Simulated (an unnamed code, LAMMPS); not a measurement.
# Aqueous H3O+ and triflate, 4.2 mol of acid per kg of water at 300 K (156 atoms): cheaper and dearer calculations compared, part 2 of 3

Aim: see how far forces, energy, pressure and gap of aqueous H3O+ and triflate, 4.2 mol of acid per kg of water at 300 K (156 atoms) move when the settings change, and what each change costs. A setting counts as converged where the r.m.s. difference of forces stays under 1 % of the r.m.s. force.

unnamed code; Kohn-Sham DFT, PBE+D4, PAW (set soft_2), plane waves.

The cell: 52 O, 3 S, 3 C, 9 F and 89 H. The network of contacts between molecules at the start is that of the classical potential that made the cell. The density was typed from a rule of thumb and may lie off the real one at this temperature. Only the Γ point is sampled in the main run, in a cell whose shortest periodic width is 12 Å.

So far. Step 8 (Functional HSE06+D4): Forces differ from the reference by 408 meV/Å r.m.s., 57 % of their size; the pressure by -2.8 GPa and the gap by +1.9 eV. It took 7 min and 19 cycles; the reference's time can't be set against it, since the two runs asked for unlike analyses. Step 9 (K-mesh 2×2×2): Forces differ from the reference by 0.77 meV/Å r.m.s., 0.11 % of their size, well within a tolerance of 1 %; the energy by +0.074 meV/atom.

## (10) Charge +1 (smearing 0.025 eV, spin polarised)

One electron is taken out with the atoms held, which probes the frontier levels; spin is allowed. Besides, the occupations change to fermi-dirac smearing of 0.025 eV.

input.yaml reads:

```yaml
crystal:
  lattice:
    - [11.82524, 0.0, 0.0]
    - [0.0, 11.82524, 0.0]
    - [0.0, 0.0, 11.82524]
  atoms:
    [... the 156 atom lines of step 3 ...]
total_charge: 1
kpoints:
  mp_grid: { grid: [1, 1, 1] }
hamiltonian:
  xc: pbe
  dispersion: d4
scf:
  occupations: { method: fermi_dirac, width: 0.025 }
  lower_state_search: "off"
output:
  forces: true
  stress: true
  populations: intrinsic
  dos:
    method: { smearing: { sigma: 0.15 } }
    de: 0.1
    projected: { site_lists: { C: [C], F: [F], H: [H], O: [O], S: [S] } }
  eigenvalues: true
  write_density: true
  write_potential: true
  volumetric_format: npy
magnetization:
  spin_polarized: true
```

Launch:

```console
$ dft run input.yaml --threads 8 --pin off --max-ram 15872MiB --backend cpu --events-out ev --progress --plain --runs-dir out
```

Elapsed: 2.1 min, on 8 threads of Arm Neoverse N1, shared host; peak memory 3.6 GiB; 16 min of CPU time.

The program notes that spin was on with no starting moments.

Keys that differ from the reference: magnetization.spin_polarized = true, scf.lower_state_search = "off", scf.occupations.method = "fermi_dirac", scf.occupations.width = 0.025 and total_charge = 1.

Forces differ from the reference by 70 meV/Å r.m.s., 9.7 % of their size. It took 2.1 min and 51 cycles; the reference's time can't be set against it, since the two runs asked for unlike analyses. The charged cell sits on a uniform background, and 5 levels, counted over both spins, are partly filled, with a moment of 0.97 μB; smearing, self-interaction or a start without moments can each leave the charge so.

The run gave:

- free energy: -41659.4434 eV
- free energy per atom: -267.0477 eV/atom
- SCF cycles: 51
- pressure: -1.243 GPa
- r.m.s. force component: 0.7051 eV/Å
- longest force: 3.808 eV/Å
- Fermi energy: -1.898 eV
- levels partly filled by over 2 per cent: 5
- total moment: 0.9714 μB
- absolute moment: 1.046 μB

Length of the force by element and coordination:

```csv
element,coordination,atoms,mean length of the force (eV/Å),spread,least,most
C,all,3,3.30,0.368,2.94,3.81
F,all,9,1.26,0.408,0.716,2.09
H,all,89,1.04,0.390,0.133,2.96
O,all,52,0.868,0.516,0.265,2.21
O,1,9,1.50,0.567,0.527,2.21
O,2,40,0.651,0.241,0.265,1.15
O,3,3,1.86,0.269,1.50,2.15
S,all,3,2.52,0.742,1.55,3.35
```

Intrinsic-atomic-orbital charges by element and coordination:

```csv
element,coordination,atoms,mean charge (e),spread,least,most
C,all,3,0.591,0.0161,0.570,0.609
F,all,9,-0.250,0.018,-0.276,-0.223
H,all,89,0.387,0.0161,0.362,0.434
O,all,52,-0.763,0.0675,-0.914,-0.556
O,1,9,-0.864,0.0207,-0.914,-0.843
O,2,40,-0.755,0.0179,-0.788,-0.717
O,3,3,-0.558,0.002,-0.561,-0.556
S,all,3,2.24,0.0179,2.21,2.26
```

Density of states as counts of states in windows of 1 eV (from the Fermi level), total and the larger projections:

```csv
from (eV),to (eV),total up,total down,O p,H s,F p,O s
-18,-17,15.8,17.2,0.8,7.2,0.0,24.7
-17,-13,0.0,0.0,0.0,0.0,0.0,0.0
-13,-12,3.0,3.0,0.2,0.0,1.3,0.6
-12,-11,0.0,0.0,0.0,0.0,0.0,0.0
-11,-10,2.8,2.8,0.7,0.2,2.1,0.7
-10,-9,0.4,0.4,0.1,0.0,0.3,0.1
-9,-8,13.4,13.4,9.4,3.0,8.6,0.7
-8,-7,7.8,7.7,9.8,3.6,0.5,0.6
-7,-6,26.9,26.6,36.4,14.2,0.5,0.9
-6,-5,18.3,18.6,18.8,5.3,9.4,1.3
-5,-4,10.3,10.3,7.8,0.5,11.0,0.8
-4,-3,22.8,22.6,27.4,2.6,11.8,2.7
-3,-2,23.0,22.7,37.6,1.9,1.6,2.8
-2,-1,20.0,19.8,36.2,0.7,0.5,1.4
-1,0,36.9,35.5,71.2,0.3,0.0,0.2
0,1,0.5,2.6,3.1,0.0,0.0,0.0
1,4,0.0,0.0,0.0,0.0,0.0,0.0
4,5,1.0,1.0,0.1,1.2,0.0,0.4
```

Between -26 and -18 eV lie 83 more states.

The levels nearest the highest filled one (over half full), pooled over k-points and spins:

```csv
level less the highest filled one (eV),occupation
-0.105,0.989
-0.0795,0.971
-0.0641,0.948
-0.0307,0.828
-0.013,0.703
0,0.584
4.78,0
4.79,0
5.31,0
5.31,0
5.46,0
5.46,0
```

Spin density in the ab plane at fractional z = 0.223, with atoms of S and C and F and O and H within 0.2 Å of it.

Ten even steps from '0' (0.00 e/Å³) to '9' (0.15 e/Å³), each cell a mean:
```
000000000000000000000000000000000
000000000000000000000000000000000
000000000000000000000000000000000
000000000000000000000000000000000
000000000000000000000000000000000
000000000000000000000000000000000
000000000000000000000000100000000
000000000000000000000000000000000
000034000000000000000000000000000
000043000000000000000000000000000
000121000000000000000000000000000
000000000000000000000000000000000
000000000000000000000013200000000
000000000000000000000029500000000
000000000000000000000003200000000
000000000000000000000001000000000
000000000000000000000000000000000
000000000000000000000000000000000
000000000000000000000000000000000
000000000000000000000000000000000
000000000000000000000000110000000
000000000000000000000000000000000
000000000000000000000000000000000
000000000000000000000000000000000
```
Columns run along a (11.8 Å), rows up along b (11.8 Å). Atoms in or near the plane, at fractional coordinates: S at (0.43, 0.80), C at (0.47, 0.95), F at (0.59, 0.96), O at (0.14, 0.60), O at (0.71, 0.41), H at (0.93, 0.42).

Valence density in the ab plane at fractional z = 0.223, with atoms of S and C and F and O and H within 0.2 Å of it. It is the smooth field of the valence electrons, not physical close to the nuclei.

Values in units of 1e0 e/Å³, 13 rows by 16 columns, each cell a mean:
```
0.1 0.0 0.0 0.0 0.0 0.0 0.4 1.5 1.8 7.6 1.6 0.0 0.0 0.0 0.2 0.3
0.0 0.1 0.2 0.1 0.2 0.3 0.6 1.2 0.5 0.7 0.2 0.0 0.0 0.0 0.1 0.1
0.0 0.0 0.1 0.2 1.3 2.5 1.1 1.1 0.7 0.1 0.0 0.1 0.1 0.0 0.0 0.0
0.0 0.0 0.1 0.1 0.3 0.6 0.5 1.1 1.6 0.3 0.3 1.5 1.2 0.1 0.0 0.0
0.1 1.0 2.7 0.4 0.0 0.0 0.0 0.1 0.2 0.1 0.2 1.5 1.4 0.1 0.0 0.0
0.2 1.6 3.6 0.8 0.1 0.1 0.0 0.1 0.1 0.0 0.0 0.1 0.1 0.0 0.0 0.0
0.1 0.1 0.1 0.1 0.1 0.3 0.2 0.2 0.2 0.1 0.3 0.7 0.2 0.0 0.1 0.1
0.2 0.0 0.0 0.0 0.1 0.1 0.1 0.1 0.0 0.1 1.3 4.9 1.1 0.1 0.5 1.1
0.1 0.0 0.0 0.0 0.0 0.0 0.0 0.0 0.0 0.0 0.2 0.8 0.2 0.0 0.1 0.3
0.4 0.3 0.1 0.0 0.0 0.0 0.0 0.0 0.0 0.0 0.0 0.1 0.2 0.1 0.0 0.1
0.8 1.0 0.1 0.0 0.0 0.0 0.0 0.0 0.0 0.0 0.0 0.3 1.8 0.8 0.1 0.1
0.2 0.2 0.0 0.0 0.0 0.0 0.0 0.0 0.0 0.0 0.0 0.1 0.6 0.3 0.0 0.1
0.1 0.0 0.0 0.0 0.0 0.0 0.2 0.4 0.3 0.8 0.2 0.0 0.0 0.0 0.0 0.1
```
Columns run along a (11.8 Å), rows up along b (11.8 Å). Atoms in or near the plane, at fractional coordinates: S at (0.43, 0.80), C at (0.47, 0.95), F at (0.59, 0.96), O at (0.14, 0.60), O at (0.71, 0.41), H at (0.93, 0.42).

## (11) Spin polarised

Spin is switched on, but no starting moments are typed.

input.yaml, the sections that differ from step 10:

```yaml
scf:
  occupations: { method: fixed }
  lower_state_search: "off"
output:
  forces: true
  stress: true
  populations: intrinsic
  dos:
    method: { smearing: { sigma: 0.08 } }
    de: 0.1
    projected: { site_lists: { C: [C], F: [F], H: [H], O: [O], S: [S] } }
  eigenvalues: true
# crystal, kpoints, hamiltonian, magnetization: as in step 10
# total_charge: removed
```

Run time: 30 s. Hardware: 8 threads; peak memory 2.5 GiB.

Keys that differ from the reference: magnetization.spin_polarized = true and scf.lower_state_search = "off".

Forces differ from the reference by 0.028 meV/Å r.m.s., 0.0039 % of their size. The run ended on the unpolarised solution; from a start without moments that doesn't show that none is preferred.

Numbers from this run:

```yaml
free_energy: -41661.1801 eV
free_energy_per_atom: -267.0588 eV/atom
scf_cycles: 11
pressure: -1.346 GPa
r_m_s_force_component: 0.7197 eV/Å
longest_force: 3.767 eV/Å
fermi_energy: -1.199 eV
spacing_of_highest_filled_and_lowest_empty_level: 4.022 eV
```

Length of the force by element and coordination:

```csv
element,coordination,atoms,mean length of the force (eV/Å),spread,least,most
C,all,3,3.29,0.344,2.97,3.77
F,all,9,1.25,0.400,0.701,2.06
H,all,89,1.09,0.375,0.232,2.95
O,all,52,0.876,0.52,0.173,2.21
O,1,9,1.50,0.561,0.528,2.21
O,2,40,0.661,0.260,0.173,1.16
O,3,3,1.85,0.306,1.43,2.15
S,all,3,2.57,0.808,1.51,3.47
```

Intrinsic-atomic-orbital charges by element and coordination:

```csv
element,coordination,atoms,mean charge (e),spread,least,most
C,all,3,0.587,0.0163,0.566,0.606
F,all,9,-0.251,0.0178,-0.277,-0.225
H,all,89,0.384,0.0171,0.356,0.435
O,all,52,-0.777,0.0681,-0.918,-0.561
O,1,9,-0.865,0.0216,-0.918,-0.843
O,2,40,-0.774,0.0267,-0.827,-0.718
O,3,3,-0.563,0.0012,-0.564,-0.561
S,all,3,2.23,0.0179,2.21,2.26
```

States in the cell by windows of 1 eV, zero at the Fermi level; the larger projections on atomic orbitals stand beside the total:

```csv
from (eV),to (eV),total up,total down,O p,H s,F p,O s
-18,-17,3.2,3.2,0.2,1.4,0.0,4.8
-17,-14,0.0,0.0,0.0,0.0,0.0,0.0
-14,-13,3.0,3.0,0.2,0.0,1.3,0.6
-13,-12,0.0,0.0,0.0,0.0,0.0,0.0
-12,-11,2.4,2.4,0.6,0.1,1.8,0.6
-11,-10,0.6,0.6,0.1,0.0,0.5,0.1
-10,-9,11.9,11.9,7.5,2.4,8.6,0.6
-9,-8,6.1,6.1,7.4,2.5,0.6,0.6
-8,-7,18.7,18.7,25.3,9.8,0.4,0.8
-7,-6,25.7,25.7,30.8,10.5,6.5,1.4
-6,-5,11.6,11.6,8.6,1.4,11.9,0.7
-5,-4,20.0,20.0,21.2,2.0,14.0,2.0
-4,-3,20.3,20.3,33.0,2.1,1.4,2.6
-3,-2,21.9,21.9,38.2,1.3,0.6,2.3
-2,-1,28.8,28.8,56.2,0.3,0.0,0.4
-1,0,14.5,14.5,28.6,0.1,0.0,0.1
0,1,0.4,0.4,0.8,0.0,0.0,0.0
1,3,0.0,0.0,0.0,0.0,0.0,0.0
3,4,0.4,0.4,0.0,0.5,0.0,0.2
4,5,6.8,6.8,1.9,1.8,1.3,0.9
```

The curve was stored every 0.10 eV, coarse against its broadening of 0.08 eV, so these counts are rough.

With fixed occupations the program's Fermi level is the highest filled level; weight inside the gap is the broadening of levels at its edges.

Between -26 and -18 eV lie 110 more states.

The levels nearest the highest filled one (over half full), pooled over k-points and spins:

```csv
level less the highest filled one (eV),occupation
-0.291,1
-0.291,1
-0.262,1
-0.262,1
0,1
0,1
4.02,0
4.02,0
4.42,0
4.42,0
4.58,0
4.58,0
```

## (12) Other settings

Changed here: scf.algorithm = "density_mixing", scf.convergence.dr2_threshold = 1e-06 and total_charge = 1.

input.yaml, the sections that differ from step 11:

```yaml
scf:
  occupations: { method: fixed }
  algorithm: density_mixing
  convergence: { dr2_threshold: 1.0e-06 }
output:
  forces: true
  stress: true
  populations: true
  dos:
    method: { smearing: { sigma: 0.1 } }
    de: 0.1
    projected: { site_lists: { C: [C], F: [F], H: [H], O: [O], S: [S] } }
  eigenvalues: true
total_charge: 1
# crystal, kpoints, hamiltonian: as in step 11
# magnetization: removed
```

It took 0.06 s on 8 threads; peak memory 0.077 GiB.

The run ended with an error.

The program's message: “Error: inconsistent input (scf.occupations.method, magnetization): a σ = 0 step fill (method: fixed, or a smearing width below the step floor) cannot realise an odd electron count (493) without a lock …”

Runs without a result: scf.algorithm = "density_mixing", scf.convergence.dr2_threshold = 1e-06 and total_charge = 1 (refused).

## (13) Cost against change

Each row is set against the plane-wave reference (Kohn-Sham DFT, PBE+D4, PAW (set soft_2), plane waves; r.m.s. force component 0.720 eV/Å). Energies are set beside the reference only for runs with its functional, potentials and electron count. Times are for 8 threads of Arm Neoverse N1, shared host. The reference's time includes ELF and grids, which some other runs skip.

```csv
run,"Δ force, r.m.s. (meV/Å)",share of r.m.s. force (%),Δ energy (meV/atom),Δ pressure (GPa),Δ gap (eV),cycles,time,host memory (GiB)
reference,-,-,-,-,-,10,28 s,2.2
support functions high,11.4,1.58,-6.07,-0.075,5.0e-4,21,12 min,13
norm-conserving potentials (1320 eV),25.6,3.56,-,-0.117,-0.029,12,2.2 min,8.8
accuracy high,0.021,0.0029,0,0,0,13,30 s,2.3
functional LDA (no dispersion),234,32.5,-,-1.87,-0.284,11,24 s,2.0
functional HSE06+D4,408,56.6,-,-2.85,1.87,19,7 min,5.2
k-mesh 2×2×2,0.767,0.107,0.074,-0.0036,2.0e-4,10,3.5 min,12
"charge +1 (smearing 0.025 eV, spin polarised)",69.6,9.67,-,-,-,51,2.1 min,3.6
spin polarised §,0.028,0.0039,0,0,0,11,30 s,2.5
```

§ No starting moments were typed, so this run doesn't test for magnetism.

## (14) The reference in detail

The comparisons rest on this run, so its electronic structure is set out here.

Neighbours are counted within 1.21 Å (H-O), 1.88 Å (O-S), 1.62 Å (F-C), 2.21 Å (C-S).

Length of the force by element and coordination:

(Unchanged from step 11.)

Löwdin charges by element and coordination (they lack the spilled electrons, 0.039 e an atom on average):

```csv
element,coordination,atoms,mean charge (e),spread,least,most
C,all,3,0.670,0.0152,0.650,0.687
F,all,9,-0.202,0.0189,-0.231,-0.179
H,all,89,0.393,0.0171,0.363,0.442
O,all,52,-0.690,0.0593,-0.765,-0.466
O,1,9,-0.722,0.0181,-0.765,-0.702
O,2,40,-0.700,0.0228,-0.743,-0.648
O,3,3,-0.469,0.0026,-0.471,-0.466
S,all,3,2.29,0.0186,2.27,2.31
```

States in the cell by windows of 1 eV, zero at the Fermi level; the larger projections on atomic orbitals stand beside the total:

```csv
from (eV),to (eV),total,O p,H s,F p
-14,-13,6.0,0.2,0.0,1.3
-13,-12,0.0,0.0,0.0,0.0
-12,-11,3.4,0.4,0.1,1.3
-11,-10,2.6,0.3,0.1,1.0
-10,-9,21.8,6.7,2.2,8.0
-9,-8,13.7,7.8,2.6,1.2
-8,-7,36.1,24.4,9.5,0.4
-7,-6,51.0,31.2,10.7,5.5
-6,-5,24.4,9.3,1.6,11.9
-5,-4,39.6,20.4,1.9,14.7
-4,-3,40.1,32.4,2.1,1.5
-3,-2,44.1,38.4,1.3,0.7
-2,-1,56.0,54.5,0.4,0.0
-1,0,31.8,31.3,0.1,0.0
0,1,1.4,1.3,0.0,0.0
1,3,0.0,0.0,0.0,0.0
3,4,0.6,0.0,0.3,0.0
4,5,13.0,1.8,1.9,1.2
```

With fixed occupations the program's Fermi level is the highest filled level; weight inside the gap is the broadening of levels at its edges.

Between -26 and -14 eV lie 116 more states.

The levels nearest the highest filled one (over half full), pooled over k-points and spins:

```csv
level less the highest filled one (eV),occupation
-0.549,2
-0.461,2
-0.389,2
-0.291,2
-0.262,2
0,2
4.02,0
4.42,0
4.58,0
4.60,0
4.76,0
4.82,0
```

Valence density in the ab plane at fractional z = 0.223, with atoms of S and C and F and O and H within 0.2 Å of it. It is the smooth field of the valence electrons, not physical close to the nuclei.

Ten steps, logarithmic in the rise over the least value, from '0' (0.00 × 1e0 e/Å³) to '9' (9.28 × 1e0 e/Å³), each cell a mean:
```
100000000000135666899620000001222
100001000000135666798520000012332
100112111112245553344200000001222
000122222455455542111000000000110
000011123677654554210000000000000
000000013576655666421122321000000
000011001233334566532345664100000
001233210011112344321346874200000
013677521000000111100135663100000
135798631000000000000012432000000
124566531111100111100001110000000
011233211122212222210112110000000
100000001233322222112356541001222
310000000122211111113578863112454
310000000000000000012468752012455
210000000000000000001245431001233
221000000000000000000012110000011
333210000000000000000001221100001
355421000000000000000002344320001
356421000000000000000012467531001
233310000000000000000002466521001
221100000000000000000001223210001
110000000000012211111000000000011
000000000000124443465310000000111
```
Columns run along a (11.8 Å), rows up along b (11.8 Å). Atoms in or near the plane, at fractional coordinates: S at (0.43, 0.80), C at (0.47, 0.95), F at (0.59, 0.96), O at (0.14, 0.60), O at (0.71, 0.41), H at (0.93, 0.42).

Electrostatic potential energy in the ab plane at fractional z = 0.223, with atoms of S and C and F and O and H within 0.2 Å of it. With pseudopotentials it is smooth inside the atoms' cores, unlike the true potential.

Ten even steps from '0' (-38 eV) to '9' (6 eV), each cell a mean:
```
999999999999872002000599999999999
999999999999872002100699999999999
999999999998865457878999999999999
999999988877510157899999999999999
999999988501100027899999999999999
999999998623300024799899999999999
999999999988765533788776459999999
999999999999988888998873027999999
998512799999999999999986138999999
864100389999999999999998568999999
976633689999999999999999999999999
999999899999998899999999999999999
999999999999987789998876799999889
999999999999998899987610059998427
999999999999999999999830169998646
999999999999999999999987799999988
889999999999999999999999999999999
778999999999999999999999889999999
876899999999999999999999877899999
865899999999999999999999732589999
899999999999999999999999864799999
889999999999999999999999999999998
899999999999998889999999999999998
999999999999987557756999999999999
```
Columns run along a (11.8 Å; values clipped at the 3rd and 97th percentile), rows up along b (11.8 Å). Atoms in or near the plane, at fractional coordinates: S at (0.43, 0.80), C at (0.47, 0.95), F at (0.59, 0.96), O at (0.14, 0.60), O at (0.71, 0.41), H at (0.93, 0.42).

Mean Löwdin charges: C +0.67, F -0.20, H +0.39, O -0.69, S +2.29 e (they miss 1.2 % of the electrons, so they add up to more than the cell's charge).

(Part 2 of 3 ends here.)

[Logs are printed without paths, hosts, clocks, repeated set-up lines and the standing remarks that a program may print on its own settings, such as how far it seeks lower states.]

[Hosts, paths, dates, database ids (printed as entryN), source tags and the programs' standing remarks are cut or masked in the printed files.]
